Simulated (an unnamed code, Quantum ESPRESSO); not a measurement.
# Ga₂S₂ monolayer: gauge factor of the least direct gap under biaxial strain, and its extrapolation to 3 %

## What is wanted

A strain sensor or a strain-tuned photodetector that works at the direct gap of a Ga₂S₂ monolayer needs two numbers: how fast that gap moves with biaxial strain, and how far that rate can be carried beyond the strains for which it was fitted. Here four computed gaps, from −3 % to 1.5 %, fix three simple laws. Each law then predicts the gap at 3 %, where a full calculation was held back as a test.

The monolayer is a stack of four atomic planes, S–Ga–Ga–S. Its in-plane lattice, as relaxed with PBE, is scaled by $1+\varepsilon$ while the heights of the atoms stay at their unstrained values, so the result is a clamped gauge factor.

| quantity | symbol | value | unit | origin |
| --- | --- | --- | --- | --- |
| strain of the withheld run | $\epsilon^*$ | 3 | % | setting of the series |
| gap at −3 % (first fitted row) | $E_a$ | 3.086 | eV | computed [1] |
| gap at 1.5 % (last fitted row) | $E_b$ | 2.198 | eV | computed [1] |

[1] Computed: Quantum ESPRESSO 7.5, plane-wave DFT, PBE, GBRV ultrasoft pseudopotentials.

## Three laws for the gap

To first order in strain, each of the two levels that bound the direct gap moves in proportion to $\varepsilon$, with its deformation potential as the coefficient. The gap is their difference, so

$$E_g=E_0+D\varepsilon ,$$

where $D$ is the difference of the two deformation potentials. Minimising the sum of squared deviations gives $D=S_{xy}/S_{xx}$ in variables measured from their means, and a line through the point of the means.

A rival with two parameters starts from hopping integrals, which fall as powers of the bond length. If one power governs the whole gap, and bond lengths follow the lattice constant, then with $\varepsilon$ as a fraction

$$E_g=E_0(1+\varepsilon)^{-p}\approx E_0\left[1-p\varepsilon+\tfrac12p(p+1)\varepsilon^2\right].$$

The slope thus dictates the curvature. The second assumption is poor here: with clamped heights the upright Ga–Ga bond keeps its length, and the slanted Ga–S bonds stretch by less than the lattice does. The exponent is therefore a fitted number and not the exponent of a hopping integral.

A parabola leaves the curvature free, at the price of a third parameter.

## The straight line

Fitted rows; u = ε less its mean, w = E_g less its mean; the sums of the last two columns are S_xx and S_xy (computed: Quantum ESPRESSO 7.5, plane-wave DFT, PBE, GBRV ultrasoft pseudopotentials):

| row | ε (%) | E_g (eV) | u | w | u² | u·w |
| --- | --- | --- | --- | --- | --- | --- |
| 1 | −3.0 | 3.086 | −2.25 | 0.4560 | 5.062 | −1.0260 |
| 2 | −1.5 | 2.766 | −0.75 | 0.1360 | 0.562 | −0.1020 |
| 3 | 0.0 | 2.470 | 0.75 | −0.1600 | 0.562 | −0.1200 |
| 4 | 1.5 | 2.198 | 2.25 | −0.4320 | 5.062 | −0.9720 |
| sum | −3.0 | 10.520 |  |  | 11.248 | −2.2200 |
| mean | −0.75 | 2.6300 |  |  |  |  |

The slope, with strain in per cent, is

$$D=\frac{S_{xy}}{S_{xx}}=\frac{-2.2200}{11.248}=-0.197\ \text{eV per \%},$$

or −197 meV per %, which is −19.7 eV per unit strain. The intercept is

$$E_0=2.6300-(-0.197)(-0.75)=2.4823\ \text{eV}.$$

Residuals of the line, E_g less (intercept + slope × ε) (arithmetic):

| ε | E_g | line | residual |
| --- | --- | --- | --- |
| −3.0 | 3.086 | 3.0733 | 0.0127 |
| −1.5 | 2.766 | 2.7778 | −0.0118 |
| 0.0 | 2.470 | 2.4823 | −0.0123 |
| 1.5 | 2.198 | 2.1868 | 0.0112 |

The end rows lie above the line and the middle rows below it, so the gap curves upwards. The scatter, with two degrees of freedom left, is the root of half the sum of squared residuals: $s=0.017$ eV.

At the withheld strain the line gives

$$E^*_{\rm lin}=2.4823+(-0.197)(3.000)=1.891\ \text{eV}.$$

For independent errors, the variance of a prediction adds the scatter of a new row, that of the mean and that of the slope:

$$\sigma_{\rm pred}=s\sqrt{1+\frac1n+\frac{(\varepsilon^*-\bar\varepsilon)^2}{S_{xx}}}=0.017\sqrt{1+\frac14+\frac{3.750^2}{11.248}}=0.027\ \text{eV}.$$

Because the scatter of these computed rows is mostly misfit, this is a guide to size and carries no confidence level.

## The power law

The exponent is taken from the first and last fitted rows:

$$p=-\frac{\ln(2.198/3.086)}{\ln(1.015/0.97)}=7.48 .$$

Carried on from the last row, the law gives

$$E^*_{\rm pow}=2.198\left(\frac{1.03}{1.015}\right)^{-7.48}=1.970\ \text{eV}.$$

## The parabola

The step between successive rows shrinks evenly, from −0.320 eV for the first to −0.272 eV for the last. Both second differences are 0.024 eV, so one parabola passes through all four rows as printed. Their mean follows from the last and first steps:

$$\bar\delta^2=\frac{(2.198-2.470)-(2.766-3.086)}{2}=0.024\ \text{eV},$$

where the superscript marks a second difference, not a square. The next row is then

$$E^*_{\rm par}=2.198+(2.198-2.470)+0.024=1.950\ \text{eV}.$$

The curvature also says where the gauge factor applies. The strains lie symmetrically about their mean, so a quadratic term adds nothing to $S_{xy}$, and the fitted slope is the parabola's tangent at −0.75 %. The slope changes by $0.024/1.5=0.016$ eV per % over one step. Zero strain is half a step from the mean, so the slope there is weaker by 0.008 eV per %, or about −0.19 eV per %.

## Which gap this describes

Band edges from the vacuum level in the fitted rows, and both gaps (computed: Quantum ESPRESSO 7.5, plane-wave DFT, PBE, GBRV ultrasoft pseudopotentials):

| ε (%) | valence top (eV) | conduction bottom (eV) | fundamental gap (eV) | least direct gap (eV) |
| --- | --- | --- | --- | --- |
| −3 | −6.239 | −3.604 | 2.635 | 3.086 |
| −1.5 | −6.233 | −3.677 | 2.556 | 2.766 |
| 0 | −6.228 | −3.865 | 2.363 | 2.470 |
| 1.5 | −6.232 | −4.137 | 2.095 | 2.198 |

The fundamental gap is indirect in all four rows and does not share this gauge factor. Over the whole range it falls by about 0.54 eV, the least direct gap by 0.888 eV. Nearly all the motion is in the conduction edge, which drops by about 0.53 eV against the vacuum level.

That edge drops by only 0.073 eV in the first step but by 0.272 eV in the last, the same amount as the direct gap. The likely reading is that under tension the conduction minimum is also the upper level of the direct transition, while under compression a different, slower valley lies lowest. The gauge factor found here therefore belongs to the least direct gap. For the fundamental gap it is a fair guide between 0 and 1.5 %, and much too large near −3 %.

The least direct gap says at what energy direct absorption can begin, not how strong it is; transition strengths are not part of this series. The monolayer has a mirror plane halfway between its two Ga planes. At the zone centre, where its direct edge is expected, the valence level is even under that mirror and the conduction level is odd. Light polarised parallel to the atomic planes, as at normal incidence, then cannot drive the transition, apart from a weak contribution through spin–orbit coupling. Light with a field component perpendicular to those planes can.

## Test at 3 %

| quantity | this estimate | held against | unit | estimate less reference |
| --- | --- | --- | --- | --- |
| least direct gap on the mesh at 3 %, parabola | 1.950 | 1.952 (a) | eV | −0.0020 |
| least direct gap on the mesh at 3 %, straight line | 1.891 | 1.952 (a) | eV | −0.061 |
| least direct gap on the mesh there, power law | 1.970 | 1.952 (a) | eV | +0.018 |
| gauge factor, against the same four strains at another level | −197 | −195 (b) | meV per % | −2.0 (−1.0 %) |

(a) Full calculation of the withheld strain, by Quantum ESPRESSO 7.5, plane-wave DFT, PBE, GBRV ultrasoft pseudopotentials.

(b) Full calculation: Quantum ESPRESSO 7.5, plane-wave DFT, LDA, GBRV ultrasoft pseudopotentials.

The parabola agrees with the withheld calculation within the rounding of the rows it extrapolates. The straight line falls 0.061 eV short, more than twice its standard error of prediction. Missing curvature is the cause: allowing for it raises the prediction by 0.059 eV.

The power law bends the right way but too strongly. It meets the parabola at both ends of the fitted range and lies above it at 3 %, as the more curved of two such curves must. Its miss is less than a third of the line's, with the same number of parameters.

The withheld gap comes from the same PBE method as the fitted ones, so this test concerns the form of the strain law and not the size of the gap. The LDA slope differs by 1 % on the same cells, with strain counted from the PBE lattice in both series. The LDA energy is lowest at the most compressed of these strains, so the lattice that LDA itself would call unstrained is clearly smaller. Since the gap changes faster on the compressed side, an LDA slope centred on that smaller lattice should be steeper. The agreement therefore shows that the two functionals respond alike to one given set of geometries, and not that each would give the same gauge factor around its own relaxed lattice. Nor does it test an error they share: LDA, a local functional, and PBE, a semilocal one, both tend to make gaps too small.

## Answer for design use

The clamped gauge factor is −197 meV per % as an average over the fitted range, and about −0.19 eV per % for small strains around zero. At 3 % the line predicts 1.891 eV, the power law 1.970 eV and the parabola 1.950 eV, against 1.952 eV in the full calculation; the parabola is the one to use. The absolute gaps should not be used as device values, since a real sheet's gap will be larger. Shifts depend less than the gaps do on the choice between PBE and LDA, provided that both are given the same cells. They hold for clamped heights and for strain counted from the PBE lattice. In a detector lit at normal incidence they describe a faint edge, and not the onset of strong absorption.

## What to compute next

The first improvement is to relax the atomic heights at every strain. A stretched sheet becomes thinner, which takes back part of the stretch of the Ga–S bonds and alters the bond angles. Both change the gauge factor, so the clamped value is not the one an experiment sees.

A hybrid-functional calculation at the relaxed geometries would come second. It would raise the gap at every strain, and if the correction grows with the gap, it would make the gauge factor more negative. The matching measurement is the shift of the direct absorption edge on a monolayer of known strain, at oblique incidence and with the light polarised in the plane of incidence, so that part of its field is perpendicular to the atomic planes. At normal incidence the edge would be faint, and a stronger onset at higher energy, with a gauge factor of its own, could be mistaken for it. Luminescence is less suitable, because the lowest gap is indirect.

Measured cost of this study's runs, whether or not they are used above (GaS, k-mesh 12×12×1), on shared hosts:

| program | run | level | atoms | cutoff | hardware | wall time |
| --- | --- | --- | --- | --- | --- | --- |
| unnamed code | cell relaxation | PBE | 4 | 420 eV | 2 threads of Arm Neoverse V1 | 25 s |
